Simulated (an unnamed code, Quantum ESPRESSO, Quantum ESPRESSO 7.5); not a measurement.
## Ballistic transmission: Sn chain with a S atom on top of one atom

Aim: the zero-bias transmission with pwcond for this junction: Sn chain with a S atom on top of one atom.

Calculated with Quantum ESPRESSO 7.5; plane-wave DFT, PBE, GBRV ultrasoft pseudopotentials (cross-check by the unnamed code with PAW datasets).

## 1. The starting structure

The cell holds 12 atoms: 11 Sn and 1 S. Its edges and angles: a = 7.500 Å, b = 7.500 Å, c = 30.250 Å, α = 90.0°, β = 90.0°, γ = 90.0°. Regions: left lead, 5 atoms (5 Sn); channel, 2 atoms (1 Sn and 1 S); right lead, 5 atoms (5 Sn). Vacuum lies along a and b. The structure is stacked along c, and the current runs across the ab planes.

## 2. Ground state

One periodic cell holds a stretch of lead, the junction and more lead; the atoms stay as built.

Contents of scf.in:

```
&control
  prefix = 'scf'
  outdir = './out'
  pseudo_dir = './pseudo'
  calculation = 'scf'
  tprnfor = .true.
/
&system
  ibrav = 0
  nat = 12
  ntyp = 2
  ecutwfc = 34
  ecutrho = 170
  occupations = 'smearing'
  smearing = 'mv'
  degauss = 0.01
/
&electrons
  conv_thr = 1e-07
  mixing_beta = 0.25
  electron_maxstep = 120
  mixing_mode = 'local-TF'
/
ATOMIC_SPECIES
  Sn  118.7100  sn_pbe_v1.4.uspp.F.UPF
  S   32.0600  s_pbe_v1.4.uspp.F.UPF
CELL_PARAMETERS angstrom
  7.50000000000000 0.00000000000000 0.00000000000000
  0.00000000000000 7.50000000000000 0.00000000000000
  0.00000000000000 0.00000000000000 30.25000000000000
ATOMIC_POSITIONS crystal
  Sn  0.500000000000 0.500000000000 0.000000000000
  Sn  0.500000000000 0.500000000000 0.090909090909
  Sn  0.500000000000 0.500000000000 0.181818181818
  Sn  0.500000000000 0.500000000000 0.272727272727
  Sn  0.500000000000 0.500000000000 0.363636363636
  Sn  0.500000000000 0.500000000000 0.454545454545
  S   0.795893333000 0.500000000000 0.454545454545
  Sn  0.500000000000 0.500000000000 0.545454545455
  Sn  0.500000000000 0.500000000000 0.636363636364
  Sn  0.500000000000 0.500000000000 0.727272727273
  Sn  0.500000000000 0.500000000000 0.818181818182
  Sn  0.500000000000 0.500000000000 0.909090909091
K_POINTS automatic
  1 1 3 0 0 0
```

Command:

```bash
$ OMP_NUM_THREADS=1 mpirun -n 2 pw.x -nk 1 -in scf.in > scf.out
```

Log:

```text
Program PWSCF v.7.5 starts
[citation notice left out]

     Parallel version (MPI & OpenMP), running on       2 processor cores
     Number of MPI processes:                 2
     Threads/MPI process:                     1

     MPI processes distributed on     1 nodes
[...]
Current dimensions of program PWSCF are:
     Max number of different atomic species (ntypx) = 10
     Max number of k-points (npk) =  40000
     Max angular momentum in pseudopotentials (lmaxx) =  4
     Message from routine setup:
     using ibrav=0 with symmetry is DISCOURAGED, use correct ibrav instead

     R & G space division:  proc/nbgrp/npool/nimage =       2
     Subspace diagonalization in iterative solution of the eigenvalue problem:
     a serial algorithm will be used

     Parallelization info
     --------------------
     sticks:   dense  smooth     PW     G-vecs:    dense   smooth      PW
     Min        1354    1088    276               214966   153778   19610
     Max        1355    1089    277               214987   153787   19617
     Sum        2709    2177    553               429953   307565   39227

     Using Slab Decomposition

     bravais-lattice index     =            0
     lattice parameter (alat)  =      14.1729  a.u.
     unit-cell volume          =   11482.7129 (a.u.)^3
     number of atoms/cell      =           12
     number of atomic types    =            2
     number of electrons       =       160.00
     number of Kohn-Sham states=           96
     kinetic-energy cutoff     =      34.0000  Ry
     charge density cutoff     =     170.0000  Ry
     scf convergence threshold =      1.0E-07
     mixing beta               =       0.2500
     number of iterations used =            8  local-TF  mixing
     Exchange-correlation=  SLA  PW   PBX  PBC
                           (   1   4   3   4   0   0   0)

     celldm(1)=  14.172946  celldm(2)=   0.000000  celldm(3)=   0.000000
     celldm(4)=   0.000000  celldm(5)=   0.000000  celldm(6)=   0.000000

     crystal axes: (cart. coord. in units of alat)
               a(1) = (   1.000000   0.000000   0.000000 )
               a(2) = (   0.000000   1.000000   0.000000 )
               a(3) = (   0.000000   0.000000   4.033333 )

     reciprocal axes: (cart. coord. in units 2 pi/alat)
               b(1) = (  1.000000  0.000000  0.000000 )
               b(2) = (  0.000000  1.000000  0.000000 )
               b(3) = (  0.000000  0.000000  0.247934 )

     PseudoPot. # 1 for Sn read from file:
     ./pseudo/sn_pbe_v1.4.uspp.F.UPF
     Pseudo is Ultrasoft + core correction, Zval = 14.0
     Generated by new atomic code, or converted to UPF format
     Using radial grid of  891 points,  6 beta functions with:
                l(1) =   0
                l(2) =   0
                l(3) =   1
                l(4) =   1
                l(5) =   2
                l(6) =   2
     Q(r) pseudized with  8 coefficients,  rinner =    1.350   1.350   1.350
                                                       1.350   1.350

     PseudoPot. # 2 for S  read from file:
     ./pseudo/s_pbe_v1.4.uspp.F.UPF
     Pseudo is Ultrasoft + core correction, Zval =  6.0
     Generated by new atomic code, or converted to UPF format
     Using radial grid of  907 points,  6 beta functions with:
                l(1) =   0
                l(2) =   0
                l(3) =   1
                l(4) =   1
                l(5) =   2
                l(6) =   2
     Q(r) pseudized with  8 coefficients,  rinner =    1.300   1.300   1.300
                                                       1.300   1.300

     atomic species   valence    mass     pseudopotential
     Sn               14.00   118.71000     Sn( 1.00)
     S                 6.00    32.06000     S ( 1.00)

      2 Sym. Ops. (no inversion) found

   Cartesian axes

     site n.     atom                  positions (alat units)
         1        Sn     tau(   1) = (   0.5000000   0.5000000   0.0000000  )
         2        Sn     tau(   2) = (   0.5000000   0.5000000   0.3666667  )
         3        Sn     tau(   3) = (   0.5000000   0.5000000   0.7333333  )
         4        Sn     tau(   4) = (   0.5000000   0.5000000   1.1000000  )
         5        Sn     tau(   5) = (   0.5000000   0.5000000   1.4666667  )
         6        Sn     tau(   6) = (   0.5000000   0.5000000   1.8333333  )
         7        S      tau(   7) = (   0.7958933   0.5000000   1.8333333  )
         8        Sn     tau(   8) = (   0.5000000   0.5000000   2.2000000  )
         9        Sn     tau(   9) = (   0.5000000   0.5000000   2.5666667  )
        10        Sn     tau(  10) = (   0.5000000   0.5000000   2.9333333  )
        11        Sn     tau(  11) = (   0.5000000   0.5000000   3.3000000  )
        12        Sn     tau(  12) = (   0.5000000   0.5000000   3.6666667  )

     number of k points=     2  Marzari-Vanderbilt smearing, width (Ry)=  0.0100
                       cart. coord. in units 2pi/alat
        k(    1) = (   0.0000000   0.0000000   0.0000000), wk =   0.6666667
        k(    2) = (   0.0000000   0.0000000   0.0826446), wk =   1.3333333

     Dense  grid:   429953 G-vectors     FFT dimensions: (  60,  60, 240)

     Smooth grid:   307565 G-vectors     FFT dimensions: (  54,  54, 216)

     Estimated max dynamical RAM per process >     988.52 MB

     Estimated total dynamical RAM >       1.93 GB

     Initial potential from superposition of free atoms

     starting charge     148.9995, renormalised to     160.0000

     negative rho (up, down):  1.447E-04 0.000E+00
     Starting wfcs are  103 randomized atomic wfcs

     total cpu time spent up to now is        5.9 secs

     per-process dynamical memory:   238.0 Mb

     Self-consistent Calculation

     iteration #  1     ecut=    34.00 Ry     beta= 0.25
     Davidson diagonalization with overlap
     ethr =  1.00E-02,  avg # of iterations =  3.0

     negative rho (up, down):  1.695E-01 0.000E+00

     total cpu time spent up to now is       23.6 secs

     total energy              =   -1779.24972458 Ry
     estimated scf accuracy    <      31.46440022 Ry

     iteration #  2     ecut=    34.00 Ry     beta= 0.25
[...]
negative rho (up, down):  1.433E+00 0.000E+00

[...]
total energy              =   -1771.59682014 Ry
     estimated scf accuracy    <      23.74838419 Ry

     iteration #  3     ecut=    34.00 Ry     beta= 0.25
[...]
negative rho (up, down):  1.193E+00 0.000E+00

[...]
total energy              =   -1774.90642754 Ry
[...]
iteration #  8     ecut=    34.00 Ry     beta= 0.25
[...]
negative rho (up, down):  3.841E-01 0.000E+00

[...]
total energy              =   -1774.60319917 Ry
     estimated scf accuracy    <       0.07366014 Ry

     iteration #  9     ecut=    34.00 Ry     beta= 0.25
[...]
negative rho (up, down):  2.111E-01 0.000E+00

[...]
total energy              =   -1774.59479814 Ry
     estimated scf accuracy    <       0.03253118 Ry

     iteration # 10     ecut=    34.00 Ry     beta= 0.25
[...]
negative rho (up, down):  2.838E-02 0.000E+00

[...]
total energy              =   -1774.58599978 Ry
     estimated scf accuracy    <       0.01965953 Ry

     iteration # 11     ecut=    34.00 Ry     beta= 0.25
[...]
negative rho (up, down):  1.463E-02 0.000E+00

[...]
total energy              =   -1774.58743228 Ry
     estimated scf accuracy    <       0.00738277 Ry

     iteration # 12     ecut=    34.00 Ry     beta= 0.25
[...]
c_bands:  1 eigenvalues not converged
[...]
negative rho (up, down):  1.638E-03 0.000E+00

[...]
total energy              =   -1774.58302512 Ry
     estimated scf accuracy    <       0.01253007 Ry

     iteration # 13     ecut=    34.00 Ry     beta= 0.25
[...]
negative rho (up, down):  2.472E-05 0.000E+00

[...]
total energy              =   -1774.58460021 Ry
     estimated scf accuracy    <       0.00022641 Ry

     iteration # 14     ecut=    34.00 Ry     beta= 0.25
[...]
negative rho (up, down):  9.017E-07 0.000E+00

[...]
total energy              =   -1774.58461640 Ry
     estimated scf accuracy    <       0.00007196 Ry

     iteration # 15     ecut=    34.00 Ry     beta= 0.25
[...]
negative rho (up, down):  1.298E-06 0.000E+00

[...]
total energy              =   -1774.58464253 Ry
     estimated scf accuracy    <       0.00003834 Ry

     iteration # 16     ecut=    34.00 Ry     beta= 0.25
[...]
negative rho (up, down):  1.325E-04 0.000E+00

[...]
total energy              =   -1774.58464694 Ry
     estimated scf accuracy    <       0.00001137 Ry

     iteration # 17     ecut=    34.00 Ry     beta= 0.25
[...]
negative rho (up, down):  3.781E-05 0.000E+00

[...]
total energy              =   -1774.58464326 Ry
     estimated scf accuracy    <       0.00000477 Ry

     iteration # 18     ecut=    34.00 Ry     beta= 0.25
[...]
negative rho (up, down):  1.195E-05 0.000E+00

[...]
total energy              =   -1774.58464452 Ry
     estimated scf accuracy    <       0.00000171 Ry

     iteration # 19     ecut=    34.00 Ry     beta= 0.25
[...]
negative rho (up, down):  1.493E-06 0.000E+00

[...]
total energy              =   -1774.58464402 Ry
     estimated scf accuracy    <       0.00000083 Ry

     iteration # 20     ecut=    34.00 Ry     beta= 0.25
[...]
negative rho (up, down):  1.160E-06 0.000E+00

[...]
total energy              =   -1774.58464394 Ry
     estimated scf accuracy    <       0.00000043 Ry

     iteration # 21     ecut=    34.00 Ry     beta= 0.25
[...]
negative rho (up, down):  2.943E-06 0.000E+00

[...]
total energy              =   -1774.58464442 Ry
     estimated scf accuracy    <       0.00000018 Ry

     iteration # 22     ecut=    34.00 Ry     beta= 0.25
[...]
negative rho (up, down):  4.913E-06 0.000E+00

[...]
End of self-consistent calculation

          k = 0.0000 0.0000 0.0000 ( 38467 PWs)   bands (ev):

   -23.5270 -23.3615 -23.3444 -23.2585 -23.2386 -23.2385 -23.2226 -23.1940
   -23.1861 -23.1838 -23.1705 -23.1629 -23.1463 -23.1401 -23.0439 -23.0394
   -23.0344 -23.0229 -23.0134 -23.0103 -22.9807 -22.9737 -22.9673 -22.9647
   -22.9611 -22.9609 -22.9594 -22.9567 -22.9440 -22.9143 -22.9134 -22.9010
   -22.8983 -22.8978 -22.8943 -22.8739 -22.8732 -22.8700 -22.8695 -22.8279
   -22.8064 -22.7783 -22.7779 -22.7754 -22.7734 -22.7726 -22.7691 -22.7613
   -22.7368 -22.7332 -22.7267 -22.7228 -22.6889 -22.6029 -22.5680 -13.9558
    -9.9429  -9.8144  -9.7370  -9.3608  -9.2529  -8.5319  -8.4181  -7.2924
    -7.2847  -5.7971  -5.6861  -4.1252  -3.8894  -3.7309  -3.3301  -2.8784
    -2.4054  -2.3982  -2.2616  -2.2213  -2.0524  -1.9989  -1.7383  -1.6235
    -1.5147  -1.3507  -1.0397  -1.0379  -0.8973  -0.6954  -0.6697  -0.2420
     0.2556   0.3253   0.3770   0.8698   1.3385   1.3415   1.3582   1.4169

          k = 0.0000 0.0000 0.0826 ( 38450 PWs)   bands (ev):

   -23.5269 -23.3734 -23.3203 -23.2630 -23.2585 -23.2390 -23.2225 -23.1940
   -23.1860 -23.1838 -23.1803 -23.1464 -23.1400 -23.1280 -23.0448 -23.0436
   -23.0267 -23.0231 -23.0177 -23.0160 -23.0133 -22.9789 -22.9751 -22.9610
   -22.9609 -22.9607 -22.9603 -22.9417 -22.9141 -22.9136 -22.9115 -22.9019
   -22.8983 -22.8976 -22.8943 -22.8744 -22.8732 -22.8700 -22.8695 -22.8274
   -22.8060 -22.7935 -22.7786 -22.7754 -22.7734 -22.7734 -22.7690 -22.7614
   -22.7360 -22.7333 -22.7260 -22.7230 -22.6769 -22.6104 -22.5655 -13.9558
    -9.9337  -9.8565  -9.6603  -9.4938  -9.0871  -8.7751  -8.1206  -7.7256
    -6.8094  -6.2898  -5.2245  -4.3784  -3.9189  -3.7309  -3.2610  -2.5827
    -2.3998  -2.3938  -2.2596  -2.2520  -2.0416  -1.9695  -1.8816  -1.7902
    -1.6097  -1.4185  -1.2339  -1.0642  -0.7860  -0.4467  -0.3046  -0.0955
    -0.0770   0.3169   0.6713   0.7290   0.9151   1.0350   1.3527   1.5235

     the Fermi energy is    -1.6436 ev

!    total energy              =   -1774.58464430 Ry
     estimated scf accuracy    <       0.00000009 Ry
     smearing contrib. (-TS)   =       0.00086313 Ry
     internal energy E=F+TS    =   -1774.58550743 Ry

     The total energy is F=E-TS. E is the sum of the following terms:
     one-electron contribution =   -1984.82508852 Ry
     hartree contribution      =    1036.87106502 Ry
     xc contribution           =    -480.06423680 Ry
     ewald contribution        =    -346.56724714 Ry

     convergence has been achieved in  22 iterations

     negative rho (up, down):  4.913E-06 0.000E+00

     Forces acting on atoms (cartesian axes, Ry/au):

     atom    1 type  1   force =     0.00092206    0.00000000    0.00496970
     atom    2 type  1   force =    -0.00019494    0.00000000   -0.00525131
     atom    3 type  1   force =    -0.00105504    0.00000000    0.00455943
     atom    4 type  1   force =    -0.00253245    0.00000000    0.00281986
     atom    5 type  1   force =     0.01174028    0.00000000   -0.03538868
     atom    6 type  1   force =    -0.10117888    0.00000000   -0.00000720
     atom    7 type  2   force =     0.08341853    0.00000000   -0.00004484
     atom    8 type  1   force =     0.01174129    0.00000000    0.03539113
     atom    9 type  1   force =    -0.00253385    0.00000000   -0.00280188
     atom   10 type  1   force =    -0.00105890    0.00000000   -0.00454123
     atom   11 type  1   force =    -0.00019121    0.00000000    0.00526752
     atom   12 type  1   force =     0.00092312    0.00000000   -0.00497250

     Total force =     0.141969     Total SCF correction =     0.000935

[...]
=------------------------------------------------------------------------------=
   JOB DONE.
=------------------------------------------------------------------------------=
```

The job ended after 5.4 min (2 MPI ranks of Arm Neoverse V1, shared host; peak memory 1.9 GiB).

Numbers from this step:

| Item | Value |
| --- | --- |
| free energy | -24144.4541 eV |
| Fermi energy | -1.644 eV |

The program's own clock; routines nest. Time by routine:

```
     routine  wall time (s)  calls
       PWSCF          322.9      1
   electrons          313.3      1
     c_bands          193.8     22
     cegterg          190.3     44
       h_psi          120.7    211
        fftw          99.85  24348
    vloc_psi          87.16    211
    sum_band           60.7     22
        newd          33.29     23
      calbec          24.04    263
     mix_rho          23.45     22
h_psi:calbec          16.21    211
  add_vuspsi          16.16    211
       s_psi          16.06    211
```

The run needed 22 iterations to bring the estimated error under 1e-07 Ry; the largest force on any atom, held or free, is 2.60 eV/Å.

(Continued in part 2 of 4.)

[Logs are printed without paths, hosts, clocks, repeated set-up lines and the standing remarks that a program may print on its own settings, such as how far it seeks lower states.]

[Hosts, paths, dates, database ids (printed as entryN), source tags and the programs' standing remarks are cut or masked in the printed files.]

[Maps of the electrostatic potential energy from the unnamed code leave out the sawtooth potential of an applied field or a dipole correction, so their vacuum need not be flat; planar profiles and work functions include it.]
